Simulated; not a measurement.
# Simulated STM of 1 layer of BaO on Fe(100), part 2 of 3

Wanted: filled- and empty-state images of 1 layer of BaO on Fe(100).

Plane-wave DFT, PBE-D3(BJ), built-in PAW (the session's first sound run).

So far. Step 2 (Relaxation): The work function of the upper face is 2.29 eV.

## 3. Images and spectra

This step: plane-wave DFT, PBE-D3(BJ), built-in PAW; Tersoff-Hamann images.

In the Tersoff-Hamann model the current follows the density of the states between the Fermi level and the bias, at the tip's place. That density is a faint tail, so the mesh is dense, empty bands are added and converged tightly, and narrow windows give the spectrum.

File input.yaml:

```yaml
crystal:
  lattice:
    - [3.91737157, 0.0, 0.0]
    - [0.0, 3.91737157, 0.0]
    - [0.0, 0.0, 23.905]
  atoms:
    - { symbol: Fe, position: [0.0, 0.5, 0.3555741477], spin: 2.5 }
    - { symbol: Fe, position: [0.5, 0.0, 0.3555741477], spin: 2.5 }
    - { symbol: Fe, position: [0.0, 0.0, 0.4156034302], spin: 2.5 }
    - { symbol: Fe, position: [0.5, 0.5, 0.4156034302], spin: 2.5 }
    - { symbol: Fe, position: [0.0, 0.5, 0.4779584682], spin: 2.5 }
    - { symbol: Fe, position: [0.5, 0.0, 0.4779584682], spin: 2.5 }
    - { symbol: Fe, position: [0.0, 0.0, 0.531118397], spin: 2.5 }
    - { symbol: Fe, position: [0.5, 0.5, 0.5525439685], spin: 2.5 }
    - { symbol: O, position: [0.5, 0.5, 0.6317400248] }
    - { symbol: Ba, position: [0.0, 0.0, 0.6458156368] }
magnetization:
  spin_polarized: true
kpoints:
  mp_grid: { grid: [16, 16, 1] }
hamiltonian:
  xc: pbe
  dispersion: d3bj
scf:
  occupations: { method: fermi_dirac, width: 0.05 }
  convergence: { dr2_threshold: 1.0e-09 }
  n_extra_bands: 22
efield:
  axis: 3
  dipole_correction: true
  ramp_position: 0.97
  ramp_width: 0.06
output:
  band_densities:
    - { e_range: [-0.05, 0] }
    - { e_range: [-0.4, 0] }
    - { e_range: [-1.2, 0] }
    - { e_range: [0, 0.05] }
    - { e_range: [0, 0.4] }
    - { e_range: [0, 1.2] }
    - { e_range: [-2.0, -1.8] }
    - { e_range: [-1.8, -1.6] }
    - { e_range: [-1.6, -1.4] }
    - { e_range: [-1.4, -1.2] }
    - { e_range: [-1.2, -1.0] }
    - { e_range: [-1.0, -0.8] }
    - { e_range: [-0.8, -0.6] }
    - { e_range: [-0.6, -0.4] }
    - { e_range: [-0.4, -0.2] }
    - { e_range: [-0.2, 0.0] }
    - { e_range: [0.0, 0.2] }
    - { e_range: [0.2, 0.4] }
    - { e_range: [0.4, 0.6] }
    - { e_range: [0.6, 0.8] }
    - { e_range: [0.8, 1.0] }
    - { e_range: [1.0, 1.2] }
    - { e_range: [1.2, 1.4] }
    - { e_range: [1.4, 1.6] }
    - { e_range: [1.6, 1.8] }
    - { e_range: [1.8, 2.0] }
  band_residual_tolerance: 0.0001
  dos: { projected: true, e_range: [-5, 4] }
  write_potential: true
  write_density: true
  volumetric_format: npy
```

On the command line:

```sh
$ dft run input.yaml --threads 4 --pin off --max-ram 6144MiB --backend cpu --events-out ev --progress --plain --runs-dir out
```

Numbers of over 12 decimals in the logs are rounded to 6 here.

Log:

```text
Warning: the band count 94 (scf.n_extra_bands) hosts the net moment |M| = 20.0000 μB (N_el = 144) but caps the reachable moment at 2·n_bands − N_el = 44.0000 μB, below the 99 bands that the automatic rule leaves for it — a moment growing past the seed, or the majority channel's smearing tail, pins there with fewer empty majority states than that count leaves; raise or omit scf.n_extra_bands unless the cap is intended
[...]
Crystal: 10 atoms, lattice volume = 366.841 Å³
Basis set: ecut = 420 eV, 7255 PW (Γ)
Bands: 94, of which v1, the nominal top of the filled ones, is band 72 counted from 1 (71 counted from 0)
Symmetry: 8 space group operations
k-points: 45 of 256
[...]
Starting moments: Σ|m| = 20 μB on 8 of 10 sites
[...]
SCF iter   1: F=—  HF=-42361.998078 eV  |F-HF|=—  |Δ(HF+E_count)|=         —  Δρ=5.46e-2 (↑3.52e-2 ↓5.46e-2)  dr2=3.06e1  dr2_m=4.22e0  M=20.975 μB ∫|m|=21.178 μB  β_m=1.00  ethr=3.10e-3  p=-0.000 e·Å  D=-2.93e-6 V/Å  ΔV_dip=0.00 eV  dr2_dipole=5.68e-1  V_vac-E_F(+/−)=7.39/7.39 eV  ⟨swp⟩=11.5  Hψ=46992  notcnv=0  defer=72
[...]
SCF iter  19: F=-42361.041976 eV  HF=-42361.041976 eV  |F-HF|=1.14e-9  |Δ(HF+E_count)|=  1.02e-10  Δρ=2.51e-7 (↑2.51e-7 ↓2.01e-7)  dr2=7.26e-10  dr2_m=2.04e-11  M=21.038 μB ∫|m|=21.920 μB  ethr=1.00e-12  p=0.142 e·Å  D=7.02e-2 V/Å  ΔV_dip=-1.68 eV  dr2_dipole=6.21e-11  V_vac-E_F(+/−)=2.29/3.97 eV  ⟨swp⟩=17.9  Hψ=46189  notcnv=0
[...]
SCF 1 converged in 19 iterations: F = -42361.041976 eV  dr2 = 7.26e-10
[...]
solved again in the potential of the output density, not every published eigenvalue holds within its bar: in spin ↑, 710 eigenvalues moved, the lowest at band 1; the one that moved furthest (k=44, band 6), published at -83.978 eV, moved by -0.00016 eV, against a bar of 0.00012 eV; in spin ↓, 275 eigenvalues moved, the lowest at band 1; the one that moved furthest (k=44, band 7), published at -81.179 eV, moved by -0.0 [...]
[...]
NSCF: frozen V_eff on 45 k-points
efield: sawtooth ramp at fractional position 0.9700 (kept from the solve that this one continues, or follows in the run), width 0.0600; the density the first Hamiltonian is built on has a dipole p = 0.142 e·Å; the dipole correction subtracts the counter field D = 7.02e-2 V/Å, which shifts the + side's vacuum level by -1.68 eV against the − side's; the planar-averaged density in the ramp window peaks in size at 2.2e-5 e/Å³
SCF converged after 19 iterations
Magnetization: 21.0381 μB (82.5190 up, 61.4810 down)
Absolute magnetization: 21.9220 μB (∫|ρ↑−ρ↓|, with the PAW one-centre terms)
[...]
Per-site moments (μB) at R_I (Å): [(2.902523, 1.001592), (2.902523, 1.001592), (2.361249, 1.001592), (2.362097, 1.001592), (2.400630, 0.963110), (2.400630, 0.963110), (2.287945, 0.963110), (2.714037, 0.780937), (0.100600, 0.780937), (0.025265, 1.131008)]
Free energy (F): -42361.041976 eV
[...]
Internal energy: -42360.968226 eV  (E = F + TS)
E sigma→0 (E₀):  -42361.005101 eV
Entropy (-TS):   -0.073751 eV (-7.375 meV/atom)
Fermi energy:    4.013521 eV
Dipole field:    D = 0.070226 V/Å  (p = 0.142368 e·Å, saw-weighted, corrected)
Work function:   Φ+ = 2.2893 eV   Φ− = 3.9683 eV
[...]
--- Band table (eV; the first three rows and the last of 90) ---
  k-point 0 ↑: bands = [... 68 lower, 2.4183, 2.7847, 2.7996, 2.9646, 3.1069, 3.1069, 3.1311, 3.1534, ... 18 higher]
  k-point 1 ↑: bands = [... 68 lower, 2.4789, 2.7094, 2.8032, 2.9586, 3.0474, 3.0625, 3.1197, 3.1293, ... 18 higher]
  k-point 2 ↑: bands = [... 68 lower, 2.5322, 2.5495, 2.7965, 2.9252, 2.9262, 2.9693, 3.0404, 3.1117, ... 18 higher]
  k-point 44 ↓: bands = [... 68 lower, 4.8975, 4.9355, 4.9917, 4.9917, 5.3155, 5.3521, 5.5479, 5.5479, ... 18 higher]
--- Band densities, each state counted as filled ---
  window                                       electrons  max residual (eV)  cut levels
  e_range: [-0.05, 0]                0.093750 + 0.390625             3.7e-6           0
  e_range: [-0.4, 0]                 1.945312 + 2.039062             3.7e-6           0
  e_range: [-1.2, 0]                 9.433594 + 7.738281             3.7e-6           0
  e_range: [0, 0.05]                 0.046875 + 0.312500             7.0e-6           0
  e_range: [0, 0.4]                  0.687500 + 3.394531             9.0e-6           0
  e_range: [0, 1.2]                  2.292969 + 9.554688             4.1e-5           0
  e_range: [-2, -1.8]                1.566406 + 0.851562             2.9e-6           0
  e_range: [-1.8, -1.6]              2.628906 + 1.574219             3.1e-6           0
  e_range: [-1.6, -1.4]              2.093750 + 1.578125             3.0e-6           0
  e_range: [-1.4, -1.2]              2.601562 + 1.511719             3.0e-6           0
  e_range: [-1.2, -1]                2.503906 + 1.582031             2.8e-6           0
  e_range: [-1, -0.8]                2.386719 + 1.542969             2.8e-6           0
  e_range: [-0.8, -0.6]              1.343750 + 1.363281             3.0e-6           0
  e_range: [-0.6, -0.4]              1.253906 + 1.210938             2.7e-6           0
  e_range: [-0.4, -0.2]              1.289062 + 0.878906             3.0e-6           0
  e_range: [-0.2, 0]                 0.656250 + 1.160156             3.7e-6           0
  e_range: [0, 0.2]                  0.312500 + 1.589844             8.3e-6           0
  e_range: [0.2, 0.4]                0.375000 + 1.804688             9.0e-6           0
  e_range: [0.4, 0.6]                0.320312 + 1.480469             4.9e-5           0
  e_range: [0.6, 0.8]                0.484375 + 0.781250             4.2e-5           0
  e_range: [0.8, 1]                  0.281250 + 2.113281             4.7e-5           0
  e_range: [1, 1.2]                  0.519531 + 1.785156             1.7e-5           0
  e_range: [1.2, 1.4]                0.414062 + 2.835938             6.1e-6           0
  e_range: [1.4, 1.6]                0.281250 + 2.046875             4.1e-6           0
  e_range: [1.6, 1.8]                0.476562 + 2.117188             4.7e-6           0
  e_range: [1.8, 2]                  0.417969 + 2.125000             2.5e-6           0
```

Wall time 3.7 min (4 threads of Intel Xeon Platinum 8488C (Sapphire Rapids), shared host); peak memory 3.2 GiB.

Reading the cycles: dr2 is the Hartree energy of the density residual (eV), the measure of convergence; HF is the Harris–Foulkes estimate of the energy, which meets the free energy F at convergence.

This step gave:

```
energy at zero smearing        : -42361.0051 eV
total moment                   : 21.04 μB
work function, upper face      : 2.289 eV
work function, lower face      : 3.968 eV
dipole along the normal        : 0.1424 e·Å
decay constant at -0.05 V      : 0.6126 Å⁻¹
decay constant at -0.4 V       : 0.5968 Å⁻¹
decay constant at -1.2 V       : 0.6094 Å⁻¹
decay constant at +0.05 V      : 0.6057 Å⁻¹
decay constant at +0.4 V       : 0.6150 Å⁻¹
decay constant at +1.2 V       : 0.5130 Å⁻¹
step between the vacuum levels : -1.679 eV
```

Tip height over the top atom over a1 and a2. Constant current at the density 2.627e-03 e/Å^3, sample bias +0.4 V.

Ten even steps from '0' (2.49 Å) to '9' (3.26 Å):
```
999999887766655666778899999
999998887766555566778889999
999998877666555566677889999
999988877665555556677888999
998888776655444455667788889
888887766554444445566778888
888777665544333344556677788
777776655443322334455667777
777666554332222223345566677
666665544322111122344556666
666655443221100112234455666
665554433211000011233445556
655554432210000001223445555
655554432210000001223445555
665554433211000011233445556
666655443221100112234455666
666665544322111122344556666
777666554332222223345566677
777776655443322334455667777
888777665544333344556677788
888887766554444445566778888
998888776655444455667788889
999988877665555556677888999
999998877666555566677889999
999998887766555566778889999
999999887766655666778899999
999999887766666666778899999
```
Columns: a1 from 0 to 0.963; rows upwards: a2 from 0 to 0.963.

Tip height over the top atom over a1 and a2. Constant current at the density 1.017e-02 e/Å^3, sample bias +1.2 V.

Ten even steps from '_' (2.47 Å) to '@' (3.23 Å):
```
@@@@@@@@@@@@%%%%%%######********######%%%%%%@@@@@@@@@@
@@@@@@@@@@@@%%%%######************######%%%%@@@@@@@@@@
@@@@@@@@@@%%%%%%####****************####%%%%%%@@@@@@@@
@@@@@@@@%%%%%%######******++++******######%%%%%%@@@@@@
@@@@@@%%%%%%######****++++++++++++****######%%%%%%@@@@
%%%%%%%%%%######****++++++====++++++****######%%%%%%%%
%%%%%%%%######****++++============++++****######%%%%%%
%%%%########****++++====--------====++++****########%%
##########****++++==------::::------==++++****########
######******++++==----::::....::::----==++++******####
####******++++====--::::........::::--====++++******##
**********++++==----::..________..::----==++++********
********++++====--::....________....::--====++++******
********++++====--::....________....::--====++++******
**********++++==----::..________..::----==++++********
####******++++====--::::........::::--====++++******##
######******++++==----::::....::::----==++++******####
##########****++++==------::::------==++++****########
%%%%########****++++====--------====++++****########%%
%%%%%%%%######****++++============++++****######%%%%%%
%%%%%%%%%%######****++++++====++++++****######%%%%%%%%
@@@@@@%%%%%%######****++++++++++++****######%%%%%%@@@@
@@@@@@@@%%%%%%######******++++******######%%%%%%@@@@@@
@@@@@@@@@@%%%%%%####****************####%%%%%%@@@@@@@@
@@@@@@@@@@@@%%%%######************######%%%%@@@@@@@@@@
@@@@@@@@@@@@%%%%%%######********######%%%%%%@@@@@@@@@@
@@@@@@@@@@@@%%%%%%######********######%%%%%%@@@@@@@@@@
```
Columns: a1 from 0 to 0.963; rows upwards: a2 from 0 to 0.963.

Tip height over the top atom over a1 and a2. Constant current at the density 2.454e-03 e/Å^3, sample bias +1.2 V, tip polarisation 0.4 along the up spin.

Values in Å, 12 rows by 16 columns, each cell a mean:
```
4.550 4.547 4.541 4.531 4.521 4.511 4.502 4.497 4.496 4.499 4.506 4.515 4.525 4.536 4.543 4.549
4.541 4.539 4.532 4.523 4.513 4.503 4.494 4.489 4.488 4.491 4.498 4.506 4.517 4.527 4.535 4.540
4.529 4.526 4.520 4.511 4.501 4.491 4.482 4.478 4.476 4.479 4.486 4.495 4.505 4.515 4.523 4.528
4.515 4.512 4.506 4.497 4.487 4.478 4.470 4.465 4.464 4.467 4.473 4.481 4.491 4.501 4.509 4.514
4.503 4.501 4.495 4.486 4.476 4.468 4.461 4.457 4.456 4.458 4.463 4.471 4.480 4.490 4.497 4.502
4.498 4.495 4.489 4.480 4.471 4.463 4.457 4.453 4.452 4.454 4.459 4.466 4.475 4.484 4.492 4.497
4.500 4.497 4.491 4.482 4.473 4.464 4.458 4.454 4.454 4.455 4.460 4.467 4.476 4.486 4.493 4.498
4.508 4.505 4.499 4.490 4.480 4.471 4.464 4.460 4.459 4.461 4.467 4.475 4.484 4.494 4.502 4.507
4.521 4.518 4.512 4.503 4.493 4.484 4.476 4.471 4.470 4.472 4.479 4.487 4.497 4.507 4.515 4.520
4.535 4.532 4.526 4.516 4.506 4.497 4.488 4.483 4.482 4.485 4.491 4.500 4.510 4.521 4.529 4.534
4.546 4.543 4.537 4.527 4.517 4.507 4.498 4.493 4.492 4.495 4.502 4.511 4.521 4.532 4.540 4.545
4.552 4.549 4.542 4.533 4.522 4.512 4.504 4.499 4.497 4.500 4.507 4.516 4.526 4.537 4.545 4.550
```
Columns: a1 from 0 to 0.963; rows upwards: a2 from 0 to 0.963.

Tip height over the top atom over a1 and a2. Constant current at the density 5.005e-05 e/Å^3, sample bias -0.05 V, tip polarisation 0.4 along the up spin.

Ten even steps from '_' (4.454 Å) to '@' (4.548 Å):
```
@@@@@@@@%%%%####**++++++++====++++++++**####%%%%@@@@@@
@@@@@@@@%%####****++++++========++++++****####%%@@@@@@
@@@@@@%%%%####**++++++============++++++**####%%%%@@@@
%%%%%%%%####****++++====--------====++++****####%%%%%%
%%%%######****++++====------------====++++****######%%
########****++++==------::::::::------==++++****######
####******++++==----::::::::::::::::----==++++******##
******++++++==----::::............::::----==++++++****
**++++++++==----::::................::::----==++++++++
++++++++====--::::......________......::::--====++++++
++++++====----::......____________......::----====++++
++++====----::::....________________....::::----====++
++======----::::....________________....::::----======
++======----::::....________________....::::----======
++++====----::::....________________....::::----====++
++++++====----::......____________......::----====++++
++++++++====--::::......________......::::--====++++++
**++++++++==----::::................::::----==++++++++
******++++++==----::::............::::----==++++++****
####******++++==----::::::::::::::::----==++++******##
########****++++==------::::::::------==++++****######
%%%%######****++++====------------====++++****######%%
%%%%%%%%####****++++====--------====++++****####%%%%%%
@@@@@@%%%%####**++++++============++++++**####%%%%@@@@
@@@@@@@@%%####****++++++========++++++****####%%@@@@@@
@@@@@@@@%%%%####**++++++++====++++++++**####%%%%@@@@@@
@@@@@@@@%%%%####****++++++++++++++++****####%%%%@@@@@@
```
Columns: a1 from 0 to 0.963; rows upwards: a2 from 0 to 0.963.

Density over a1 and a2. Constant height 4.5 Å over the top atom, sample bias -1.2 V.

Ten even steps from '_' (3.88 × 1e-4 e/Å³) to '@' (4.30 × 1e-4 e/Å³):
```
@@@@@@@@%%####****++++============++++****####%%@@@@@@
@@@@@@%%%%####**++++================++++**####%%%%@@@@
@@@@%%%%####****++======--------======++****####%%%%@@
%%%%%%####****++++====------------====++++****####%%%%
%%######****++++====----::::::::----====++++****######
######****++++==------::::::::::::------==++++****####
********++++==----::::::........::::::----==++++******
****++++++==----::::................::::----==++++++**
++++++======--::::......________......::::--======++++
++++======----::......____________......::----======++
========----::::....________________....::::----======
======----::::....____________________....::::----====
======----::::....____________________....::::----====
======----::::....____________________....::::----====
======----::::....____________________....::::----====
========----::::....________________....::::----======
++++======----::......____________......::----======++
++++++======--::::......________......::::--======++++
****++++++==----::::................::::----==++++++**
********++++==----::::::........::::::----==++++******
######****++++==------::::::::::::------==++++****####
%%######****++++====----::::::::----====++++****######
%%%%%%####****++++====------------====++++****####%%%%
@@@@%%%%####****++======--------======++****####%%%%@@
@@@@@@%%%%####**++++================++++**####%%%%@@@@
@@@@@@@@%%####****++++============++++****####%%@@@@@@
@@@@@@@@%%%%##****++++============++++****##%%%%@@@@@@
```
Columns: a1 from 0 to 0.963; rows upwards: a2 from 0 to 0.963.

[end of part 2 of 3]

[Logs are printed without paths, hosts, clocks, repeated set-up lines and the standing remarks that a program may print on its own settings, such as how far it seeks lower states.]

[Hosts, paths, dates, database ids (printed as entryN), source tags and the programs' standing remarks are cut or masked in the printed files.]
